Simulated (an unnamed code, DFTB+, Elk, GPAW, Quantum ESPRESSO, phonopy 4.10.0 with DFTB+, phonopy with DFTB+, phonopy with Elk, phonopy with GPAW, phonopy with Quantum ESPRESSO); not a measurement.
# BiB (F-43m): modes at Γ in several programs, part 2 of 2

Aim: the zone-centre modes of BiB (F-43m) from the forces on displaced atoms, in more than one program.

Quantum ESPRESSO 7.5; DFT LDA, scalar-relativistic, plane waves, JTH PAW pseudopotentials (first level; the others are named where they enter).

So far, highest optical zone-centre mode (no LO-TO term) (cm⁻¹): step 5 (force constants by phonopy, Quantum ESPRESSO LDA (own cell)) 539; step 8 (from forces to phonons, GPAW LDA (own cell)) 538; step 11 (force constants by phonopy, Elk LDA, LDA LAPW, phonopy 4.10.0 with Elk) 547.

The structure was built from a prototype and need not be the compound's stable phase.

### 13. Displaced cells, DFTB+ GFN1-xTB

Extended tight binding keeps a minimal basis and fitted matrix elements, to save cost against DFT; its parameters were fitted to molecules.

This step: GFN1-xTB tight binding, periodic (DFTB+ 25.1).

forces.py reads:

```python
import os
import numpy as np
from ase.io import read, write
from ase.calculators.dftb import Dftb
from glob import glob

def calculator(label):
    return Dftb(label=label, directory=label, kpts={'size': (10, 10, 10), 'gamma': True}, Hamiltonian_='xTB', Hamiltonian_Method='GFN1-xTB',
                Hamiltonian_SCCTolerance=1e-8, Hamiltonian_MaxSCCIterations=200, Hamiltonian_Filling='Fermi { Temperature [K] = 1160 }',
                Hamiltonian_Mixer='Broyden { MixingParameter = 0.2 }')

forces = []
for name in sorted(glob('POSCAR-*')):
    atoms = read(name, format='vasp')
    atoms.calc = calculator(name.replace('POSCAR', 'disp'))
    forces.append(atoms.get_forces())
    print(name, 'energy', round(atoms.get_potential_energy(), 6), 'eV  largest force', round(float(abs(forces[-1]).max()), 5), 'eV/A', flush=True)
np.save('forces.npy', np.array(forces))
```

POSCAR reads:

```
B  Bi
 1.0000000000000000
     0.0000000000000000    2.7008420000000002    2.7008420000000002
     2.7008420000000002    0.0000000000000000    2.7008420000000002
     2.7008420000000002    2.7008420000000002    0.0000000000000000
 B   Bi 
   1   1
Direct
  0.0000000000000000  0.0000000000000000 -0.0000000000000000
  0.2500000000000000  0.2500000000000000  0.2500000000000000
```

displace.py reads:

```python
import phonopy
from phonopy.interface.calculator import read_crystal_structure, write_supercells_with_displacements

cell, info = read_crystal_structure('POSCAR', interface_mode='vasp')
ph = phonopy.Phonopy(cell, supercell_matrix=[1, 1, 1], primitive_matrix='P')
ph.generate_displacements(distance=0.01)
write_supercells_with_displacements('vasp', ph.supercell, ph.supercells_with_displacements)
ph.save('phonopy_disp.yaml')
print(len(ph.supercells_with_displacements), 'displaced supercells of', len(ph.supercell), 'atoms')
```

Run with:

```
$ python displace.py
$ OMP_NUM_THREADS=2 python forces.py
```

Hardware: 2 threads of AMD EPYC 9B45 (Zen 5), shared host.

Numbers from this step:

```yaml
net_force_left_over_by_displaced_cell: 0, 0 eV/Å
```

The largest force component is 0.10 eV/Å.

### 14. From forces to phonons, DFTB+ GFN1-xTB

phonons.py reads:

```python
import numpy as np
import phonopy

ph = phonopy.load('phonopy_disp.yaml', produce_fc=False, is_nac=False)
f = np.load('forces.npy')
ph.forces = f - f.mean(axis=1, keepdims=True)
ph.produce_force_constants()
ph.symmetrize_force_constants()
ph.run_qpoints([[0, 0, 0]])
print('THz', np.round(ph.qpoints.frequencies[0], 3))
ph.set_irreps([0, 0, 0], degeneracy_tolerance=0.05)
ph.show_irreps()
```

Run with:

```
$ python phonons.py
```

Worked out from the results:

- highest optical zone-centre mode (no LO-TO term): 613.3 cm⁻¹
- lowest optical zone-centre mode: 613.3 cm⁻¹

No LO-TO term; unit eigenvectors of the mass-weighted matrix. Modes at Γ, with each element's share of the kinetic energy:

| mode | frequency (cm⁻¹) | symmetry | B % | Bi % |
| --- | --- | --- | --- | --- |
| 1 | 0.0 | T2 | 5 | 95 |
| 2 | 0.0 | T2 | 5 | 95 |
| 3 | 0.0 | T2 | 5 | 95 |
| 4 | 613.3 | T2 | 95 | 5 |
| 5 | 613.3 | T2 | 95 | 5 |
| 6 | 613.3 | T2 | 95 | 5 |

The highest optical mode goes from 539 cm⁻¹ in the first level to 613 cm⁻¹ in the same cell, which was relaxed with LDA and not with GFN1-xTB.

### 15. The two compared: Quantum ESPRESSO LDA JTH PAW 40 (own cell) and DFTB+ GFN1-xTB

Worked out from the results:

```yaml
root_mean_square_difference: 74.6 cm⁻¹
largest_difference: 74.6 cm⁻¹
```

Optical modes, paired by symmetry label. Frequencies side by side, by row:

```csv
q (reciprocal lattice),mode,Quantum ESPRESSO LDA JTH PAW 40 (own cell) (cm⁻¹),DFTB+ GFN1-xTB (cm⁻¹)
0 0 0,4,538.7,613.3
0 0 0,5,538.7,613.3
0 0 0,6,538.7,613.3
```

The largest difference on the solved modes is 74.6 cm⁻¹, 14 % of the first level's highest frequency, on a mode that goes from 539 to 613 cm⁻¹.

### 16. The ladder

Results are set side by side.

Optical modes at the zone centre, no LO-TO term. Levels:

```csv
level,volume (Å³/atom),highest (cm⁻¹),median (cm⁻¹),lowest optical (cm⁻¹),imaginary modes
Quantum ESPRESSO LDA JTH PAW 40 (own cell),19.7,538.7,538.7,538.7,0
GPAW LDA 650 (own cell),19.65,537.9,537.9,537.9,0
Elk LDA,19.7,547.2,547.2,547.2,0
DFTB+ GFN1-xTB,19.7,613.3,613.3,613.3,0
```

The highest mode spans 537.9 to 613.3 cm⁻¹ over the rows.

### 17. What came out

```
space group after relaxation                                                : F-43m
highest and lowest optical mode, Quantum ESPRESSO LDA JTH PAW 40 (own cell) : 539 and 539 cm⁻¹
highest and lowest optical mode, GPAW LDA 650 (own cell)                    : 538 and 538 cm⁻¹
highest and lowest optical mode, Elk LDA                                    : 547 and 547 cm⁻¹
highest and lowest optical mode, DFTB+ GFN1-xTB                             : 613 and 613 cm⁻¹
highest optical zone-centre mode (no LO-TO term) (first level)              : 538.7 cm⁻¹
```

With Quantum ESPRESSO LDA the optical modes of BiB at the zone centre lie at 539 cm⁻¹, so it is stable at Γ. In the first level's cell, Elk LDA misses Quantum ESPRESSO LDA JTH PAW 40 by 1.6 %, and DFTB+ GFN1-xTB, the farthest, misses it by 14 % of its highest frequency (root mean square). Each in its own relaxed cell, GPAW LDA 650 misses Quantum ESPRESSO LDA JTH PAW 40 by 0.14 % of its highest frequency (root mean square). Of the further levels GPAW LDA 650 (own cell) and Elk LDA stand closest, 1.7 % apart by the same measure. Elk is the one all-electron program here; Quantum ESPRESSO LDA JTH PAW 40 (own cell) comes nearest to it, within 1.6 %. The levels ran on unlike k meshes (10×10×10, 12×12×12 and 14×14×14), which enters the differences in a metal. Where modes are paired by rank, a crossing of modes can hide larger changes than these shares show. No row of the table has an imaginary mode at the zone centre; other wavevectors were not solved. Fitted and semiempirical models are trusted only near the systems that they were fitted to. These are harmonic frequencies at zero temperature: anharmonic shifts and linewidths and thermal expansion are left out. Spin-orbit coupling is left out, which can matter for the heavy elements here. In a metal the frequencies hang on the k mesh and the smearing, most of all near Kohn anomalies. The unnamed code's run uses PAW files made for PBE under another functional. The structure is a hypothetical one, built on a prototype. The electrons are smeared by 0.0999611 and 0.1 eV in the forces, which acts like an electron temperature; in a metal or semimetal, modes can move by several per cent with it and with the k mesh.

[Host names and launcher messages were left out of these logs when they were recorded.]

[Logs are printed without paths, hosts, clocks, repeated set-up lines and the standing remarks that a program may print on its own settings, such as how far it seeks lower states.]

[Hosts, paths, dates, database ids (printed as entryN), source tags and the programs' standing remarks are cut or masked in the printed files.]
